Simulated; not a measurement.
## Slab bands of bismuthene, 4 layers

Aim: the slab bands of bismuthene, 4 layers, with their weight on the outer layers.

Main program and level: unnamed code; plane-wave DFT, PBE-D3(BJ), built-in PAW, in the first sound run; inputs show where later runs differ.

## Step 1: Set-up

The cell holds 8 atoms: 8 Bi. Cell: a = 4.340 Å, b = 4.340 Å, c = 62.960 Å, α = 90.0°, β = 90.0°, γ = 120.0°. Vacuum lies along c.

## Step 2: Relaxation

The starting cell is a guess, so the in-plane lattice and the atoms are relaxed first, with the slab cut off from its images along the normal.

Contents of input.yaml:

```yaml
crystal:
  lattice:
    - [4.34, 0.0, 0.0]
    - [-2.17, 3.7585502524, 0.0]
    - [0.0, 0.0, 62.960000003]
  atoms:
    - { symbol: Bi, position: [0.6666666667, 0.3333333333, 0.3732528589] }
    - { symbol: Bi, position: [0.3333333333, 0.6666666667, 0.4008894536] }
    - { symbol: Bi, position: [0.0, 0.0, 0.4485387548] }
    - { symbol: Bi, position: [0.6666666667, 0.3333333333, 0.4761753494] }
    - { symbol: Bi, position: [0.3333333333, 0.6666666667, 0.5238246506] }
    - { symbol: Bi, position: [0.0, 0.0, 0.5514612452] }
    - { symbol: Bi, position: [0.6666666667, 0.3333333333, 0.5991105464] }
    - { symbol: Bi, position: [0.3333333333, 0.6666666667, 0.6267471411] }
  periodic: [true, true, false]
kpoints:
  mp_grid: { grid: [12, 12, 1] }
hamiltonian:
  xc: pbe
  dispersion: d3bj
scf:
  occupations: { method: fermi_dirac, width: 0.1 }
  convergence: { dr2_threshold: 1.0e-09 }
relax:
  f_tol: 0.01
  max_steps: 60
  cell: {}
output:
  write_potential: true
  write_density: true
  volumetric_format: npy
```

Launch:

```bash
> dft run input.yaml --threads 4 --pin off --max-ram 6144MiB --backend cpu --events-out ev --progress --plain --runs-dir out
```

Numbers of over 12 decimals in the logs are rounded to 6 here.

Output:

```text
Warning: relax.cell: scf.convergence.dr2_threshold = 1e-9 eV is looser than the 1.18708170134e-10 eV advised for a relaxation that steers and ends on the stress (1e-10 eV for each atom of the cell: 8, times the square of relax.cell.stress_2d_tol = 0.05 N/m over 26.0 Å (the atoms' height at the walk's start and 5 Å past either face), 1.926e-2 GPa, over a crystal's default 0.05). What an SCF threshold leaves in a stress goes as its square root, and in the free energy as the threshold itself, and one threshold admits the most on a small cell: [figures from the program's tests cut] Set scf.convergence.dr2_threshold to 1.18708170134e-10 eV or tighter. [rest of the remark cut]
Engine: dft, aarch64-unknown-linux-gnu
Pseudopotentials: kind: paw
Pseudopotential: Bi, paw, valence charge 15, recommended cutoff 420 eV (normal), Bi.paw
Functional definition: PBE
  parameter kappa = 0.804
  parameter beta = 0.066725
  exchange = pbe_x(kappa = kappa, mu = beta*pi^2/3)
  correlation = pbe_c(beta = beta)
Crystal: 8 atoms, lattice volume = 1027.010 Å³
Basis set: ecut = 420 eV, 20185 PW (Γ), exchange–correlation on 60×60×864 points (8 copies of the dense FFT grid, shifted against one another)
Bands: 72, of which v1, the nominal top of the filled ones, is band 60 counted from 1 (59 counted from 0)
Symmetry: 12 space group operations
Space group: P-3m1 (ITA 164), of the structure as read, at distance tolerance 1.0e-4 Å
k-points: 19 of 144
Non-local potential: Bi, projectors of the file, l = 0: 2, l = 1: 2, l = 2: 2, l = 3: 2
PAW form: soft (Blöchl's): semilocal exchange-correlation on the pseudo side does not see the compensation charge
PAW one-centre angular grid: Bi, 590 points (default); XC on 64 Gauss nodes
Initial density: superposition of atomic densities (neutral atoms: chi_scale 0, normalization atom), corrected by the library's trained network
Initial wavefunctions: pseudopotential atomic-orbital guess
Functional: x = pbe(κ = 0.804, μ = 0.219515), c = pbe(β = 0.066725)
SCF iter   1: F=—  HF=-99174.768782 eV  |F-HF|=—  |Δ(HF+E_count)|=         —  Δρ=8.56e-4  dr2=1.03e-1  ethr=1.77e-3  ⟨swp⟩=15.5  Hψ=8622  notcnv=0
preconditioner: auto → LDOS  [metal: Δε(μ)=0.002 eV  Ē_g=7.733 eV  σ=0.100 eV  W_gap=0.01  n_scr=152 (ndim 8)  ℏωp=7.3 eV  f_vac=0.683  D(μ)=1.31/eV (n_scr^D=8)  β→1.0]
SCF iter   2: F=—  HF=-99174.785995 eV  |F-HF|=—  |Δ(HF+E_count)|=   1.72e-2  Δρ=1.18e-3  dr2=2.49e-1  ethr=8.54e-5  ⟨swp⟩=3.5  Hψ=3045  notcnv=0  defer=4
SCF iter   3: F=—  HF=-99174.771235 eV  |F-HF|=—  |Δ(HF+E_count)|=   1.48e-2  Δρ=5.13e-4  dr2=3.24e-2  ethr=8.54e-5  ⟨swp⟩=2.5  Hψ=2115  notcnv=0  defer=4
SCF iter   4: F=—  HF=-99174.768199 eV  |F-HF|=—  |Δ(HF+E_count)|=   3.04e-3  Δρ=1.29e-4  dr2=2.01e-3  ethr=2.70e-5  ⟨swp⟩=2.5  Hψ=1724  notcnv=0  defer=4
SCF iter   5: F=—  HF=-99174.767914 eV  |F-HF|=—  |Δ(HF+E_count)|=   2.86e-4  Δρ=3.51e-5  dr2=2.18e-5  ethr=1.68e-6  ⟨swp⟩=3.0  Hψ=2090  notcnv=0  defer=4
SCF iter   6: F=—  HF=-99174.767939 eV  |F-HF|=—  |Δ(HF+E_count)|=   2.53e-5  Δρ=1.28e-5  dr2=3.25e-6  ethr=1.82e-8  ⟨swp⟩=3.4  Hψ=3459  notcnv=0  defer=4
SCF iter   7: F=—  HF=-99174.768481 eV  |F-HF|=—  |Δ(HF+E_count)|=   5.42e-4  Δρ=3.52e-6  dr2=2.41e-7  ethr=2.71e-9  ⟨swp⟩=2.8  Hψ=2771  notcnv=0  defer=3
SCF iter   8: F=—  HF=-99174.768482 eV  |F-HF|=—  |Δ(HF+E_count)|=   2.15e-7  Δρ=7.87e-7  dr2=6.44e-9  ethr=2.01e-10  ⟨swp⟩=2.8  Hψ=2666  notcnv=0  defer=3
SCF iter   9: F=-99174.768482 eV  HF=-99174.768482 eV  |F-HF|=3.64e-9  |Δ(HF+E_count)|=   2.09e-8  Δρ=1.79e-7  dr2=3.35e-10  ethr=1.00e-12  ⟨swp⟩=12.7  Hψ=12426  notcnv=0
SCF 1 converged in 9 iterations: F = -99174.768482 eV  dr2 = 3.35e-10
  greatest PAW one-centre occupation: 0.987 electrons in one spin orbital (limit 2), on the Bi atom at site 5 (counted from 0), in its partial waves of l = 2
relax step   1: F+E_penalty+E_count = -99174.76848154 eV  Δ(F+E_penalty+E_count) = +0.000e0 eV  max|allowed force component| = 1.993e-1 eV/Å  Δτ_max = 0.0000 Å  P = -0.501 N/m  Ω = 1027.010 Å³  fix = [c, alpha, beta]  reactions: c +0.000 N/m  (9 SCF iters, accepted)
Crystal: 8 atoms, lattice volume = 1026.353 Å³
Basis set: ecut = 420 eV, 20149 PW (Γ), exchange–correlation on 60×60×864 points (8 copies of the dense FFT grid, shifted against one another)
Initial density: handed on by an earlier stage of this run
Initial wavefunctions: those handed on with the density
iter 1 solved again at ethr=6.82e-5 eV; its pass at ethr=3.10e-3 eV (dr2=8.19e-2 eV) is discarded
SCF iter   1: F=—  HF=-99174.852664 eV  |F-HF|=—  |Δ(HF+E_count)|=         —  Δρ=2.88e-3  dr2=8.05e-2  ethr=6.82e-5  ⟨swp⟩=2.7  Hψ=7548  notcnv=0
preconditioner: auto → LDOS  [metal: Δε(μ)=0.032 eV  Ē_g=7.820 eV  σ=0.100 eV  W_gap=0.08  n_scr=152 (ndim 8)  ℏωp=7.3 eV  f_vac=0.690  D(μ)=1.31/eV (n_scr^D=8)  β→1.0]
SCF iter   2: F=—  HF=-99174.864139 eV  |F-HF|=—  |Δ(HF+E_count)|=   1.15e-2  Δρ=1.10e-3  dr2=1.46e-1  ethr=6.71e-5  ⟨swp⟩=2.4  Hψ=2160  notcnv=0
SCF iter   3: F=—  HF=-99174.854880 eV  |F-HF|=—  |Δ(HF+E_count)|=   9.26e-3  Δρ=7.31e-4  dr2=5.46e-2  ethr=6.71e-5  ⟨swp⟩=2.8  Hψ=2005  notcnv=0
SCF iter   4: F=—  HF=-99174.850070 eV  |F-HF|=—  |Δ(HF+E_count)|=   4.81e-3  Δρ=2.30e-4  dr2=4.90e-3  ethr=4.55e-5  ⟨swp⟩=1.9  Hψ=1677  notcnv=0
SCF iter   5: F=—  HF=-99174.849547 eV  |F-HF|=—  |Δ(HF+E_count)|=   5.23e-4  Δρ=5.92e-5  dr2=3.09e-4  ethr=4.09e-6  ⟨swp⟩=2.3  Hψ=1982  notcnv=0
SCF iter   6: F=—  HF=-99174.849508 eV  |F-HF|=—  |Δ(HF+E_count)|=   3.96e-5  Δρ=1.38e-5  dr2=6.40e-6  ethr=2.57e-7  ⟨swp⟩=2.6  Hψ=2336  notcnv=0
SCF iter   7: F=—  HF=-99174.850091 eV  |F-HF|=—  |Δ(HF+E_count)|=   5.84e-4  Δρ=5.70e-6  dr2=3.58e-7  ethr=5.33e-9  ⟨swp⟩=3.0  Hψ=2721  notcnv=0
SCF iter   8: F=—  HF=-99174.850091 eV  |F-HF|=—  |Δ(HF+E_count)|=   1.20e-7  Δρ=1.47e-6  dr2=2.05e-8  ethr=2.98e-10  ⟨swp⟩=3.3  Hψ=3049  notcnv=0
SCF iter   9: F=—  HF=-99174.850091 eV  |F-HF|=—  |Δ(HF+E_count)|=   5.15e-8  Δρ=3.22e-7  dr2=1.02e-9  ethr=1.00e-12  ⟨swp⟩=10.1  Hψ=12760  notcnv=0
SCF iter  10: F=-99174.850091 eV  HF=-99174.850091 eV  |F-HF|=2.18e-10  |Δ(HF+E_count)|=   5.88e-9  Δρ=7.18e-8  dr2=1.20e-10  ethr=1.00e-12  ⟨swp⟩=10.1  Hψ=9183  notcnv=0
SCF 2 converged in 10 iterations: F = -99174.850091 eV  dr2 = 1.20e-10
relax step   2: F+E_penalty+E_count = -99174.85009127 eV  Δ(F+E_penalty+E_count) = -8.161e-2 eV  max|allowed force component| = 2.186e-1 eV/Å  Δτ_max = 0.1947 Å  P = +0.574 N/m  Ω = 1026.353 Å³  energy of the carried Pulay correction = +3.290e-5 eV  fix = [c, alpha, beta]  reactions: c +0.000 N/m  (10 SCF iters, accepted)
Crystal: 8 atoms, lattice volume = 1030.000 Å³
[...]
[... from here on, the SCF cycles and remarks between the steps are left out ...]
relax step   4: F+E_penalty+E_count = -99174.99840601 eV  Δ(F+E_penalty+E_count) = -6.656e-2 eV  max|allowed force component| = 1.486e-1 eV/Å  Δτ_max = 0.1946 Å  P = +0.679 N/m  Ω = 1039.250 Å³  energy of the carried Pulay correction = -6.089e-4 eV  fix = [c, alpha, beta]  reactions: c +0.000 N/m  (10 SCF iters, accepted)
relax step   5: F+E_penalty+E_count = -99174.99621278 eV  Δ(F+E_penalty+E_count) = +2.193e-3 eV  max|allowed force component| = 4.704e-1 eV/Å  Δτ_max = 0.1955 Å  P = +0.414 N/m  Ω = 1053.159 Å³  energy of the carried Pulay correction = -1.292e-3 eV  fix = [c, alpha, beta]  (10 SCF iters, rejected (line search))
relax step   6: F+E_penalty+E_count = -99175.03264879 eV  Δ(F+E_penalty+E_count) = -3.424e-2 eV  max|allowed force component| = 6.159e-2 eV/Å  Δτ_max = 0.0953 Å  P = +0.265 N/m  Ω = 1048.935 Å³  energy of the carried Pulay correction = -1.086e-3 eV  fix = [c, alpha, beta]  reactions: c +0.000 N/m  (9 SCF iters, accepted)
relax step   7: F+E_penalty+E_count = -99175.05912484 eV  Δ(F+E_penalty+E_count) = -2.648e-2 eV  max|allowed force component| = 5.439e-2 eV/Å  Δτ_max = 0.0975 Å  P = +0.198 N/m  Ω = 1056.668 Å³  energy of the carried Pulay correction = -1.463e-3 eV  fix = [c, alpha, beta]  reactions: c +0.000 N/m  (9 SCF iters, accepted)
relax step   8: F+E_penalty+E_count = -99175.08703240 eV  Δ(F+E_penalty+E_count) = -2.791e-2 eV  max|allowed force component| = 3.096e-2 eV/Å  Δτ_max = 0.1500 Å  P = +0.253 N/m  Ω = 1065.417 Å³  energy of the carried Pulay correction = -1.887e-3 eV  fix = [c, alpha, beta]  reactions: c +0.000 N/m  (10 SCF iters, accepted)
relax step   9: F+E_penalty+E_count = -99175.09721502 eV  Δ(F+E_penalty+E_count) = -1.018e-2 eV  max|allowed force component| = 2.862e-2 eV/Å  Δτ_max = 0.1992 Å  P = +0.117 N/m  Ω = 1082.997 Å³  energy of the carried Pulay correction = -2.728e-3 eV  fix = [c, alpha, beta]  reactions: c +0.000 N/m  (10 SCF iters, accepted)
relax step  10: F+E_penalty+E_count = -99175.09825610 eV  Δ(F+E_penalty+E_count) = -1.041e-3 eV  max|allowed force component| = 2.257e-3 eV/Å  Δτ_max = 0.0399 Å  P = +0.005 N/m  Ω = 1081.030 Å³  energy of the carried Pulay correction = -2.634e-3 eV  fix = [c, alpha, beta]  reactions: c +0.000 N/m  (9 SCF iters, accepted)
Initial wavefunctions: pseudopotential atomic-orbital guess (no wavefunctions were taken with the density)
iter 1 solved again at ethr=9.97e-7 eV; its pass at ethr=3.10e-3 eV (dr2=1.20e-3 eV) is discarded
SCF iter   1: F=—  HF=-99175.088228 eV  |F-HF|=—  |Δ(HF+E_count)|=         —  Δρ=1.77e-4  dr2=1.22e-5  ethr=9.97e-7  ⟨swp⟩=5.8  Hψ=13531  notcnv=0
preconditioner: auto → LDOS  [metal: Δε(μ)=0.108 eV  Ē_g=19.450 eV  σ=0.100 eV  W_gap=0.26  n_scr=150 (ndim 8)  ℏωp=12.4 eV  f_vac=0.717  D(μ)=1.26/eV (n_scr^D=8)  β→1.0]
SCF iter   2: F=—  HF=-99175.100157 eV  |F-HF|=—  |Δ(HF+E_count)|=   1.19e-2  Δρ=8.52e-6  dr2=9.37e-6  ethr=1.02e-8  ⟨swp⟩=4.1  Hψ=3486  notcnv=0
SCF iter   3: F=—  HF=-99175.100663 eV  |F-HF|=—  |Δ(HF+E_count)|=   5.07e-4  Δρ=8.91e-6  dr2=5.45e-6  ethr=7.81e-9  ⟨swp⟩=2.1  Hψ=1568  notcnv=0
SCF iter   4: F=—  HF=-99175.100712 eV  |F-HF|=—  |Δ(HF+E_count)|=   4.92e-5  Δρ=1.93e-6  dr2=3.29e-7  ethr=4.54e-9  ⟨swp⟩=2.2  Hψ=1566  notcnv=0
SCF iter   5: F=—  HF=-99175.100712 eV  |F-HF|=—  |Δ(HF+E_count)|=   1.55e-7  Δρ=9.86e-7  dr2=6.83e-8  ethr=2.74e-10  ⟨swp⟩=3.3  Hψ=2319  notcnv=0
SCF iter   6: F=—  HF=-99175.100712 eV  |F-HF|=—  |Δ(HF+E_count)|=   4.13e-8  Δρ=4.98e-7  dr2=2.50e-8  ethr=5.69e-11  ⟨swp⟩=2.5  Hψ=2028  notcnv=0
SCF iter   7: F=—  HF=-99175.100712 eV  |F-HF|=—  |Δ(HF+E_count)|=   1.06e-9  Δρ=2.34e-7  dr2=5.15e-9  ethr=2.08e-11  ⟨swp⟩=2.2  Hψ=1589  notcnv=0
SCF iter   8: F=-99175.100712 eV  HF=-99175.100712 eV  |F-HF|=2.02e-9  |Δ(HF+E_count)|=   8.99e-9  Δρ=5.60e-8  dr2=3.44e-10  ethr=1.00e-12  ⟨swp⟩=18.8  Hψ=12516  notcnv=0
SCF 11 converged in 8 iterations: F = -99175.100712 eV  dr2 = 3.44e-10
relax step  11: F+E_penalty+E_count = -99175.10071249 eV  Δ(F+E_penalty+E_count) = -2.456e-3 eV  max|allowed force component| = 2.325e-3 eV/Å  Δτ_max = 0.0000 Å  P = -0.004 N/m  Ω = 1081.030 Å³  fix = [c, alpha, beta]  reactions: c -0.000 N/m  stress off target by 3.68e-3 N/m on what of the cell is left free  SCF on the basis re-selected at this cell (its energy is not comparable with the rows above)  (8 SCF iters)
basis re-selected at this cell: Δ(F+E_penalty+E_count) = -2.456e-3 eV, ΔP = -0.009 N/m vs the last step (what re-selecting the basis moved, of the pressure what is left beyond the Pulay correction that the steps carried, after the strain that the cell walked since its last selection, with what the two solves' SCF thresholds leave and, on support functions, any second-order correction that the steps lacked; it is no m [...]
SCF converged after 8 iterations
Free energy (F): -99175.100712 eV
Harris-Foulkes:  -99175.100712 eV  (|F-HF|=2.02e-9)
Internal energy: -99175.055556 eV  (E = F + TS)
E sigma→0 (E₀):  -99175.078134 eV
Entropy (-TS):   -0.045156 eV (-5.645 meV/atom)
Fermi energy:    -3.938476 eV
--- Per-component energies (eV) ---
  E_band       = -2519.553126
  E_kinetic    = 2419.917264
  E_local      = -801960.769987  (includes V_loc(G=0)·N_el)
  E_nonlocal   = 4475.047939
  E_hartree    = 397993.272119
  E_xc         = -1208.328888
  E_vxc        = -1151.522505  (∫ρ·V_xc dr)
  E_paw        = -85305.893239  (= ΣΔE_a)
  E_vpaw       = -2288.770723  (= ΣTr[D̂ρ^β])
  E_aug_tail   = -0.003482  (compensation charges beyond the density's cutoff)
  E_ewald      = 384414.803819
  E_disp       = -3.101102  (pairwise vdW)
  E_smearing   = -0.045156  (= −TS)
  E_closure    = -0.000000  (closes the sum)
  Σ components = -99175.100712   (vs F -99175.100712, Δ=0.00e0)
--- Forces (eV/Å), atoms counted from 1 ---
  atom   1  Bi    -0.00000000    -0.00000000     0.00232488
  atom   2  Bi    -0.00000000     0.00000000    -0.00070419
  atom   3  Bi     0.00000000    -0.00000000     0.00076947
  atom   4  Bi     0.00000000     0.00000000    -0.00146554
  atom   5  Bi     0.00000000    -0.00000000     0.00146554
  atom   6  Bi     0.00000000     0.00000000    -0.00076947
  atom   7  Bi    -0.00000000    -0.00000000     0.00070419
  atom   8  Bi    -0.00000000     0.00000000    -0.00232488
  max |Σ_I F_I| component: 1.39e-17 eV/Å
--- 2D stress c σ (N/m, compression-positive) ---
       -0.003678       0.000000      -0.000000
        0.000000      -0.003678       0.000000
       -0.000000       0.000000      -0.000000
  P = ½ c Tr σ = -0.0037 N/m
--- Band table (eV; the first three rows and the last of 19) ---
  k-point 0: bands = [... 56 lower, -4.6112, -4.4582, -4.4582, -4.3166, -4.2824, -2.9392, -2.9392, -2.8822, ... 8 higher]
  k-point 1: bands = [... 56 lower, -4.6367, -4.4842, -4.1794, -3.9794, -3.7039, -3.2013, -3.0800, -2.8213, ... 8 higher]
  k-point 2: bands = [... 56 lower, -4.9774, -4.6430, -4.5885, -4.1803, -3.5779, -2.9037, -2.6633, -2.6197, ... 8 higher]
  k-point 18: bands = [... 56 lower, -6.2372, -5.6262, -5.3579, -5.3579, -3.2206, -2.8747, -2.8747, -2.2375, ... 8 higher]
  the weakly bound empty levels are not read free of the cell's end (no_gap_told)
--- Relaxed structure (10 steps of the walk, 9 accepted, 1 SCFs on fresh bases) ---
  F+E_penalty+E_count = -99175.10071249 eV   max|allowed force component| = 2.325e-3 eV/Å   (the final SCF, on the basis selected at the relaxed cell)
  cell:  # Å, volume = 1081.0297 Å³
    - [4.452676, 0.0, 0]
    - [-2.226338, 3.856131, 0]
    - [0, 0, 62.960000003]
  atoms:
    - { symbol: Bi, position: [0.666667, 0.333333, 0.390242] }
    - { symbol: Bi, position: [0.333333, 0.666667, 0.416755] }
    - { symbol: Bi, position: [0, 0, 0.454903] }
    - { symbol: Bi, position: [0.666667, 0.333333, 0.481264] }
    - { symbol: Bi, position: [0.333333, 0.666667, 0.518736] }
    - { symbol: Bi, position: [0, 0, 0.545097] }
    - { symbol: Bi, position: [0.666667, 0.333333, 0.583245] }
    - { symbol: Bi, position: [0.333333, 0.666667, 0.609758] }
```

Elapsed: 4.8 min, on 4 threads of Arm Neoverse V1, shared host; peak memory 2.6 GiB.

Step by step:

```csv
step,energy less that of the first step (eV),largest force component (eV/Å),volume (Å³)
1,0.0000,0.1993,1027.01
2,-0.0816,0.2186,1026.35
3,-0.1634,0.1103,1030.00
4,-0.2299,0.1486,1039.25
5,-0.2277,0.4704,1053.16
6,-0.2642,0.0616,1048.94
7,-0.2906,0.0544,1056.67
8,-0.3185,0.0310,1065.42
9,-0.3287,0.0286,1083.00
10,-0.3298,0.0023,1081.03
11*,-0.3322,0.0023,1081.03
```

Relaxation steps marked * repeat the geometry before them on a plane-wave basis chosen anew for their cell, so energy and pressure can jump there. Relaxation step 5 was tried and not accepted.

Forces are held to the 12 operations that the run works with; a distortion that breaks them can't arise in this run.

```csv
cell as run,before,after,change
a (Å),4.340,4.453,+2.6 %
b (Å),4.340,4.453,+2.6 %
```

The atoms that moved most (Å, along periodic axes as changes of fractional coordinates times the final cell, across vacuum about the mean position):

```csv
atom,dx,dy,dz,length
Bi8,0.000,0.000,-1.070,1.070
Bi1,0.000,0.000,1.070,1.070
Bi2,0.000,0.000,0.999,0.999
Bi7,0.000,0.000,-0.999,0.999
Bi6,0.000,0.000,-0.401,0.401
Bi3,0.000,0.000,0.401,0.401
Bi4,0.000,0.000,0.320,0.320
Bi5,0.000,0.000,-0.320,0.320
```

Numbers from this step:

```yaml
energy_at_zero_smearing: -99175.0781 eV
```

The lattice constant a goes from 4.340 to 4.453 Å.

[end of part 1 of 3]

[Logs are printed without paths, hosts, clocks, repeated set-up lines and the standing remarks that a program may print on its own settings, such as how far it seeks lower states.]

[Hosts, paths, dates, database ids (printed as entryN), source tags and the programs' standing remarks are cut or masked in the printed files.]

[Maps of the electrostatic potential energy from the program leave out the sawtooth potential of an applied field or a dipole correction, so their vacuum need not be flat; planar profiles and work functions include it.]
